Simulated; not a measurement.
Consider WS2 (1T sheet).

The cell holds 3 atoms: 1 W and 2 S. Its edges and angles: a = 3.205 Å, b = 3.205 Å, c = 29.617 Å, α = 90.0°, β = 90.0°, γ = 120.0°. Vacuum lies along c.

```xyz
3
Lattice="0.0000 2.2664 2.2664 2.2664 -2.2664 0.0000 17.0995 17.0995 -17.0995" Properties=species:S:1:pos:R:3
W     5.4584    5.4584   -5.4584
S     7.8816    5.6152   -5.6152
S     5.3017    5.3017   -3.0353
```

The structure was relaxed with PBE. The structure was generated from a model, not taken from a measurement. The runs that relaxed it are not among those shown. The program's search for lower electronic states was switched off, so nothing shows that the state found is the lowest. Spin-orbit coupling is left out unless a run names it. PAW set soft_2, made with PBE.

A constrained-RPA run (non-magnetic PBE; W d + anion p, bands v7 to c4, 6×6×1 mesh, medium accuracy) builds 11 functions on bands 12 eV wide, with 14.0 electrons in the window. The bare on-site interaction is 12.1 eV and the bare J 0.45 eV.

**Question.** What U and J survive the screening?

On the W d shell, U = 6.11 eV (50 % of the bare value), U′ = 5.38 eV, J = 0.34 eV.

The parent state is non-magnetic and the interaction static (zero frequency); U depends on the window and the orbitals, so it belongs to this model alone. Spin-orbit coupling, which is strong for atoms this heavy, is left out. A window that holds the anion p bands defines a model with explicit ligands; its U belongs to that model and is not the U of DFT+U.

The run (SCF and constrained RPA, PBE, WS2, 3 atoms, k-mesh 9×9×1, cutoff 420 eV, screening k-mesh 6×6×1) took 2.5 min on 8 threads of Arm Neoverse V2, shared host.

[Paths, hosts, dates, memory and timing lines, banners, echoed tables and standing remarks are left out of the program output.]

[Logs are printed without paths, hosts, clocks, repeated set-up lines and the standing remarks that a program may print on its own settings, such as how far it seeks lower states.]

[Runs of the session that timed out or met a known fault of the program may be left out.]

[Hosts, paths, dates, database ids (printed as entryN), source tags and the programs' standing remarks are cut or masked in the printed files.]
